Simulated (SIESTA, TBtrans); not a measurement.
# Green-function transport: 17 atomic layers of ZnS(001), S-terminated, between Pt(100) leads (relaxed at zero bias, lead layers held)

A study of how the conductance of 17 atomic layers of ZnS(001), S-terminated, between Pt(100) leads (relaxed at zero bias, lead layers held) changes with the level of theory. The current runs along the third cell vector; the first and last atoms are layers of the leads.

Program: SIESTA 5.4.2 and TBtrans 5.4.2. Level of theory: PBE, numerical atomic orbitals (DZP), PseudoDojo norm-conserving files converted to PSML; other levels are named step by step, in the first sound run; inputs show where later runs differ. Results are calculated unless marked as measured.

## (1) The structure

The cell holds 43 atoms: 26 Pt, 9 S and 8 Zn. Its edges and angles: a = 3.970 Å, b = 3.970 Å, c = 48.035 Å, α = 90.0°, β = 90.0°, γ = 90.0°. Regions: left electrode layer, 8 atoms (8 Pt); scattering region, 27 atoms (10 Pt, 9 S and 8 Zn); right electrode layer, 8 atoms (8 Pt). The structure's axis is c.

## (2) Relaxation with the leads held

Contact distances set the coupling to the leads, so they are relaxed before any transport step; the lead layers are held so that they stay copies of the electrode cell.

The input, RELAX.fdf:

```
SystemLabel RELAX
NumberOfAtoms 43
NumberOfSpecies 3
%block ChemicalSpeciesLabel
  1 78 Pt
  2 16 S
  3 30 Zn
%endblock ChemicalSpeciesLabel
LatticeConstant 1.0 Ang
%block LatticeVectors
  3.970000 0.000000 0.000000
  0.000000 3.970000 0.000000
  0.000000 0.000000 48.034636
%endblock LatticeVectors
AtomicCoordinatesFormat Ang
%block AtomicCoordinatesAndAtomicSpecies
  0.000000 0.000000 0.992500 1
  1.985000 1.985000 0.992500 1
  1.985000 0.000000 2.977500 1
  0.000000 1.985000 2.977500 1
  0.000000 0.000000 4.962500 1
  1.985000 1.985000 4.962500 1
  1.985000 0.000000 6.947500 1
  0.000000 1.985000 6.947500 1
  0.000000 0.000000 8.932500 1
  1.985000 1.985000 8.932500 1
  1.985000 0.000000 10.917500 1
  0.000000 1.985000 10.917500 1
  0.000000 0.000000 12.420788 2
  1.985000 0.000000 13.746292 3
  1.985000 1.985000 15.071796 2
  0.000000 1.985000 16.397299 3
  0.000000 0.000000 17.722803 2
  1.985000 0.000000 19.048307 3
  1.985000 1.985000 20.373810 2
  0.000000 1.985000 21.699314 3
  0.000000 0.000000 23.024818 2
  1.985000 0.000000 24.350322 3
  1.985000 1.985000 25.675825 2
  0.000000 1.985000 27.001329 3
  0.000000 0.000000 28.326833 2
  1.985000 0.000000 29.652337 3
  1.985000 1.985000 30.977840 2
  0.000000 1.985000 32.303344 3
  0.000000 0.000000 33.628848 2
  1.985000 0.000000 35.132136 1
  0.000000 1.985000 35.132136 1
  0.000000 0.000000 37.117136 1
  1.985000 1.985000 37.117136 1
  1.985000 0.000000 39.102136 1
  0.000000 1.985000 39.102136 1
  0.000000 0.000000 41.087136 1
  1.985000 1.985000 41.087136 1
  1.985000 0.000000 43.072136 1
  0.000000 1.985000 43.072136 1
  0.000000 0.000000 45.057136 1
  1.985000 1.985000 45.057136 1
  1.985000 0.000000 47.042136 1
  0.000000 1.985000 47.042136 1
%endblock AtomicCoordinatesAndAtomicSpecies
XC.Functional GGA
XC.Authors PBE
PAO.BasisSize DZP
PAO.EnergyShift 0.01 Ry
PAO.SplitNorm 0.15
Mesh.Cutoff 200 Ry
ElectronicTemperature 1200 K
Spin non-polarized
MaxSCFIterations 100
SCF.MustConverge false
SCF.DM.Tolerance 0.001
SCF.H.Tolerance 0.01 eV
SCF.Mixer.Method Pulay
SCF.Mixer.Weight 0.1
SCF.Mixer.History 8
WriteMullikenPop 1
%block kgrid.MonkhorstPack
  4 0 0 0.0
  0 4 0 0.0
  0 0 1 0.0
%endblock kgrid.MonkhorstPack
Diag.ParallelOverK true
MD.TypeOfRun Broyden
MD.Steps 14
MD.MaxForceTol 0.1 eV/Ang
MD.MaxDispl 0.15 Ang
Geometry.Must.Converge false
WriteForces true
WriteMDXmol true
%block Geometry.Constraints
  atom [1 -- 8]
  atom [36 -- 43]
%endblock Geometry.Constraints
```

Started as:

```
$ OMP_NUM_THREADS=1 mpirun -n 4 siesta RELAX.fdf > relax.out
```

The log of the run:

```text
[set-up: chosen lines alone; mixer, timer, moment and ruler lines and repeats of a warning are left out throughout]
                           *  WELCOME TO SIESTA  *
reinit: Reading from file RELAX.fdf
reinit: System Label: RELAX
Semicore shell(s) with  8 electrons included in the valence for Pt
Semicore shell(s) with  8 electrons included in the valence for Zn
%block PAO.Basis                 # Define Basis set
# WARNING: This information might be incomplete!
Pt                    5                    # Species label, number of l-shells
 n=5   0   1                         # n, l, Nzeta
   2.496
   1.000
 n=6   0   2                         # n, l, Nzeta
   6.393      4.658
   1.000      1.000
 n=5   1   1                         # n, l, Nzeta
   2.949
   1.000
 n=6   1   1                         # n, l, Nzeta
   6.393
   1.000
 n=5   2   2                         # n, l, Nzeta
   4.859      3.270
   1.000      1.000
S                     2                    # Species label, number of l-shells
 n=3   0   2                         # n, l, Nzeta
   4.449      3.085
   1.000      1.000
 n=3   1   2 P   1                   # n, l, Nzeta, Polarization, NzetaPol
   5.501      3.851
   1.000      1.000
Zn                    5                    # Species label, number of l-shells
 n=3   0   1                         # n, l, Nzeta
   2.063
   1.000
 n=4   0   2                         # n, l, Nzeta
   5.524      3.917
   1.000      1.000
 n=3   1   1                         # n, l, Nzeta
   2.281
   1.000
 n=4   1   1                         # n, l, Nzeta
   5.524
   1.000
 n=3   2   2                         # n, l, Nzeta
   3.525      2.132
   1.000      1.000
%endblock PAO.Basis
siesta: System type = bulk
initatomlists: Number of atoms, orbitals, and projectors:     43   763  1138
redata: Spin configuration                          = none
redata: Mesh Cutoff                                 =   200.0000 Ry
redata: Max. number of SCF Iter                     =      100
Total number of electrons:   682.000000
siesta: k-grid: Number of k-points = 11
  [ 1 -- 8 ]
  [ 36 -- 43 ]
                        Begin Broyden opt. move =      0
Attempting to read DM from file... Failed...
InitMesh: MESH = 36 x 36 x 432 = 559872
InitMesh: Mesh cutoff (required, used) =   200.000   223.543 Ry
[...]
iscf     Eharris(eV)        E_KS(eV)     FreeEng(eV)     dDmax    Ef(eV) dHmax(eV)
   scf:    1  -139857.964531  -140316.535084  -140318.049831  1.107861  0.377337 46.621489
   scf:    2  -104094.813144  -128577.649047  -128579.252860  0.785941 -0.530996866.580100
   scf:    3  -143118.480178  -139988.837130  -139990.114411  0.603796 -0.206073165.891794
   scf:    4  -139638.216076  -140348.860039  -140350.214530  0.351001 -0.391278101.884591
   scf:    5  -138164.355550  -139752.212902  -139753.434758  0.479642 -0.570833231.409205
   scf:    6  -139494.767134  -140241.471706  -140242.720904  0.343105 -0.623175131.418267
   scf:    7  -140466.544684  -140532.354768  -140533.860438  0.438276 -1.445831 33.561939
   scf:    8  -140481.250166  -140525.821879  -140527.296191  0.126612 -1.637369 42.950549
   scf:    9  -140554.079041  -140551.638262  -140553.126860  0.102524 -1.813895 18.764356
   scf:   10  -140561.371262  -140557.656010  -140559.175653  0.065295 -1.994001 12.786086
   scf:   11  -140476.820380  -140530.469019  -140531.981739  0.084318 -1.904000 35.395532
   scf:   12  -140529.428055  -140545.288754  -140546.804997  0.070879 -1.939414 27.862165
[... 157 or more further cycles, with the geometry moves between them ...]
   scf:   20  -140562.317488  -140562.317502  -140563.875004  0.000088 -1.918785  0.034604
   scf:   21  -140562.317547  -140562.317528  -140563.875013  0.000058 -1.918527  0.037500
   scf:   22  -140562.317422  -140562.317485  -140563.875013  0.000091 -1.918466  0.040190
   scf:   23  -140562.317495  -140562.317493  -140563.875021  0.000033 -1.918460  0.031444
   scf:   24  -140562.317482  -140562.317492  -140563.875024  0.000035 -1.918611  0.025124
   scf:   25  -140562.317473  -140562.317497  -140563.875002  0.000068 -1.918567  0.039230
   scf:   26  -140562.317421  -140562.317468  -140563.874985  0.000068 -1.918496  0.049062
   scf:   27  -140562.317536  -140562.317506  -140563.875021  0.000083 -1.918229  0.038217
   scf:   28  -140562.317472  -140562.317495  -140563.874995  0.000071 -1.918477  0.045118
   scf:   29  -140562.317678  -140562.317607  -140563.875063  0.000458 -1.917502  0.018326
   scf:   30  -140562.317636  -140562.317624  -140563.875063  0.000181 -1.917185  0.017000
   scf:   31  -140562.317638  -140562.317632  -140563.875069  0.000054 -1.917281  0.009582
SCF Convergence by DM+H criterion
max |DM_out - DM_in|         :     0.0000544030
max |H_out - H_in|      (eV) :     0.0095824644
SCF cycle converged after 31 iterations
[...]
siesta: E_KS(eV) =          -140562.3176
[...]
Max    0.075283    constrained
[...]
outcoor: Relaxed atomic coordinates (Ang):
[...]
siesta: Final energy (eV):
siesta:  Band Struct. =  -22567.665835
siesta:       Kinetic =   47484.815991
siesta:       Hartree =  263091.253241
siesta:         Edftu =       0.000000
siesta:       Eso     =       0.000000
siesta:    Ext. field =       0.000000
siesta:         Exch. =  -21137.021173
siesta:         Corr. =   -1345.145380
siesta:     Bulk bias =       0.000000
siesta:   Exch.-corr. =  -22482.166553
siesta:  Ion-electron = -577919.249142
siesta:       Ion-ion =  149263.028830
siesta:       Ekinion =       0.000000
siesta: D3 dispersion =       0.000000
siesta:         Total = -140562.317632
siesta:         Fermi =      -1.917281
[...]
WARNING: BASIS_ENTHALPY and BASIS_HARRIS_ENTHALPY files are deprecated. They will be removed in future releases.
[...]
Job completed
Job completed
```

Run time: 30 min. Hardware: 4 MPI ranks of Arm Neoverse N1, shared host; peak memory 1.3 GiB.

Relaxation path:

```csv
step,energy less that of the first step (eV)
1,0.0000
2,-0.0578
3,-0.1509
4,-0.1801
5,-0.1858
6,-0.1921
```

The atoms that moved most (Å):

```
atom     dx     dy      dz  length
Pt12  0.000  0.000   0.118   0.118
Pt30  0.000  0.000  -0.117   0.117
Pt31  0.000  0.000   0.082   0.082
Pt11  0.000  0.000  -0.082   0.082
Pt33  0.000  0.000   0.071   0.071
Pt10  0.000  0.000  -0.065   0.065
 S13  0.000  0.000   0.043   0.043
 S29  0.000  0.000  -0.040   0.040
```

This step gave:

* free energy: -140563.8751 eV
* Fermi energy: -1.917 eV
* orbitals: 763
* largest force component on a free atom: 0.07528 eV/Å
* geometry steps: 7

The path lists 6 of the run's 7 geometries; the energy of the last one is missing from the table. From the first geometry to the last the energy changes by -0.197 eV.

## (3) Bulk run of the lead

This step: PBE, numerical atomic orbitals (DZP), PseudoDojo norm-conserving files converted to PSML; periodic bulk run (SIESTA 5.4.2).

System of this step: principal layer of the lead. The cell holds 8 atoms: 8 Pt. Cell: a = 3.970 Å, b = 3.970 Å, c = 7.940 Å, α = 90.0°, β = 90.0°, γ = 90.0°. The structure's axis is c.

The half-infinite leads enter through self-energies, which come from the Hamiltonian of one bulk principal layer. This run also gives the lead's Fermi level, to which the junction is matched.

The input, ELEC.fdf:

```
SystemLabel ELEC
NumberOfAtoms 8
NumberOfSpecies 3
%block ChemicalSpeciesLabel
  1 78 Pt
  2 16 S
  3 30 Zn
%endblock ChemicalSpeciesLabel
LatticeConstant 1.0 Ang
%block LatticeVectors
  3.970000 0.000000 0.000000
  0.000000 3.970000 0.000000
  0.000000 0.000000 7.940000
%endblock LatticeVectors
AtomicCoordinatesFormat Ang
%block AtomicCoordinatesAndAtomicSpecies
  0.000000 0.000000 0.992500 1
  1.985000 1.985000 0.992500 1
  1.985000 0.000000 2.977500 1
  0.000000 1.985000 2.977500 1
  0.000000 0.000000 4.962500 1
  1.985000 1.985000 4.962500 1
  1.985000 0.000000 6.947500 1
  0.000000 1.985000 6.947500 1
%endblock AtomicCoordinatesAndAtomicSpecies
XC.Functional GGA
XC.Authors PBE
PAO.BasisSize DZP
PAO.EnergyShift 0.01 Ry
PAO.SplitNorm 0.15
Mesh.Cutoff 300 Ry
ElectronicTemperature 300 K
Spin non-polarized
MaxSCFIterations 200
SCF.MustConverge true
SCF.DM.Tolerance 0.0001
SCF.H.Tolerance 0.001 eV
SCF.Mixer.Method Pulay
SCF.Mixer.Weight 0.05
SCF.Mixer.History 10
WriteMullikenPop 1
%block kgrid.MonkhorstPack
  8 0 0 0.0
  0 8 0 0.0
  0 0 12 0.0
%endblock kgrid.MonkhorstPack
Diag.ParallelOverK true
TS.HS.Save true
TS.DE.Save true
```

Started as:

```
$ OMP_NUM_THREADS=1 mpirun -n 4 siesta ELEC.fdf > periodic.lead.out
```

The log of the run:

```text
[set-up: chosen lines alone; mixer, timer, moment and ruler lines and repeats of a warning are left out throughout]
                           *  WELCOME TO SIESTA  *
reinit: Reading from file ELEC.fdf
reinit: System Label: ELEC
Semicore shell(s) with  8 electrons included in the valence for Pt
Semicore shell(s) with  8 electrons included in the valence for Zn
%block PAO.Basis                 # Define Basis set
# WARNING: This information might be incomplete!
Pt                    5                    # Species label, number of l-shells
 n=5   0   1                         # n, l, Nzeta
   2.496
   1.000
 n=6   0   2                         # n, l, Nzeta
   6.393      4.658
   1.000      1.000
 n=5   1   1                         # n, l, Nzeta
   2.949
   1.000
 n=6   1   1                         # n, l, Nzeta
   6.393
   1.000
 n=5   2   2                         # n, l, Nzeta
   4.859      3.270
   1.000      1.000
S                     2                    # Species label, number of l-shells
 n=3   0   2                         # n, l, Nzeta
   4.449      3.085
   1.000      1.000
 n=3   1   2 P   1                   # n, l, Nzeta, Polarization, NzetaPol
   5.501      3.851
   1.000      1.000
Zn                    5                    # Species label, number of l-shells
 n=3   0   1                         # n, l, Nzeta
   2.063
   1.000
 n=4   0   2                         # n, l, Nzeta
   5.524      3.917
   1.000      1.000
 n=3   1   1                         # n, l, Nzeta
   2.281
   1.000
 n=4   1   1                         # n, l, Nzeta
   5.524
   1.000
 n=3   2   2                         # n, l, Nzeta
   3.525      2.132
   1.000      1.000
%endblock PAO.Basis
siesta: System type = bulk
initatomlists: Number of atoms, orbitals, and projectors:      8   152   256
redata: Spin configuration                          = none
redata: Mesh Cutoff                                 =   300.0000 Ry
redata: Max. number of SCF Iter                     =      200
Total number of electrons:   144.000000
siesta: k-grid: Number of k-points = 424
Attempting to read DM from file... Failed...
InitMesh: MESH = 48 x 48 x 90 = 207360
InitMesh: Mesh cutoff (required, used) =   300.000   355.096 Ry
[...]
iscf     Eharris(eV)        E_KS(eV)     FreeEng(eV)     dDmax    Ef(eV) dHmax(eV)
   scf:    1   -28371.127373   -28402.120645   -28402.149347  1.024533  0.466691  9.488851
   scf:    2   -28409.007988   -28405.614736   -28405.644278  0.077536  0.211273  8.510720
   scf:    3   -28426.274392   -28419.865586   -28419.902505  0.588561 -2.044163  0.101860
   scf:    4   -28419.871325   -28419.872344   -28419.909075  0.014690 -1.982768  0.155258
   scf:    5   -28419.874592   -28419.873744   -28419.911260  0.011533 -2.054573  0.011317
   scf:    6   -28419.873745   -28419.873745   -28419.911264  0.000118 -2.055221  0.009503
   scf:    7   -28419.873738   -28419.873744   -28419.911273  0.000676 -2.060501  0.000355
mix: Pulay -- inversion failed, > SVD [rank/size] 3 / 6
   scf:    8   -28419.873744   -28419.873744   -28419.911273  0.000019 -2.060435  0.000077
SCF Convergence by DM+H criterion
max |DM_out - DM_in|         :     0.0000192685
max |H_out - H_in|      (eV) :     0.0000774602
SCF cycle converged after 8 iterations
[...]
siesta: E_KS(eV) =           -28419.8737
[...]
Max    0.005025    constrained
[...]
siesta: Final energy (eV):
siesta:  Band Struct. =   -4672.665857
siesta:       Kinetic =    8100.713363
siesta:       Hartree =    4254.473955
siesta:         Edftu =       0.000000
siesta:       Eso     =       0.000000
siesta:    Ext. field =       0.000000
siesta:         Exch. =   -4855.865259
siesta:         Corr. =    -313.940213
siesta:     Bulk bias =       0.000000
siesta:   Exch.-corr. =   -5169.805471
siesta:  Ion-electron =  -17576.542011
siesta:       Ion-ion =  -18028.713579
siesta:       Ekinion =       0.000000
siesta: D3 dispersion =       0.000000
siesta:         Total =  -28419.873744
siesta:         Fermi =      -2.060435
[...]
WARNING: BASIS_ENTHALPY and BASIS_HARRIS_ENTHALPY files are deprecated. They will be removed in future releases.
[...]
Mulliken Atomic Populations:
Atom #   charge [q] valence [e]  Species
     1     0.000000   18.000000  Pt
     2    -0.000000   18.000000  Pt
     3     0.000000   18.000000  Pt
     4    -0.000000   18.000000  Pt
     5     0.000000   18.000000  Pt
     6    -0.000000   18.000000  Pt
     7     0.000000   18.000000  Pt
     8    -0.000000   18.000000  Pt
--------------------
 Total     0.000000
[...]
Job completed
Job completed
```

Run time: 43 s. Hardware: 4 MPI ranks; peak memory 0.83 GiB.

Numbers from this step:

```yaml
free_energy: -28419.9113 eV
fermi_energy: -2.060 eV
orbitals: 152
largest_coupling_past_the_next_principal_layer: 0 eV
```

SIESTA lists orbital radii in bohr. The longest on the lead's atoms, 6.39 bohr, is 3.38 Å, so two such orbitals overlap up to 6.77 Å; the nearest atoms of layers two apart are 10.12 Å apart. The projectors of the pseudopotentials let the Hamiltonian reach a little farther than the overlap.

A principal layer may touch only the next one. The stored Hamiltonian has no element past the next layer.

(Part 1 of 3 ends here.)

[Logs are printed without paths, hosts, clocks, repeated set-up lines and the standing remarks that a program may print on its own settings, such as how far it seeks lower states.]

[Hosts, paths, dates, database ids (printed as entryN), source tags and the programs' standing remarks are cut or masked in the printed files.]

[The hand estimate by Mott's formula is printed only where it lies within 25 % of the full integral.]
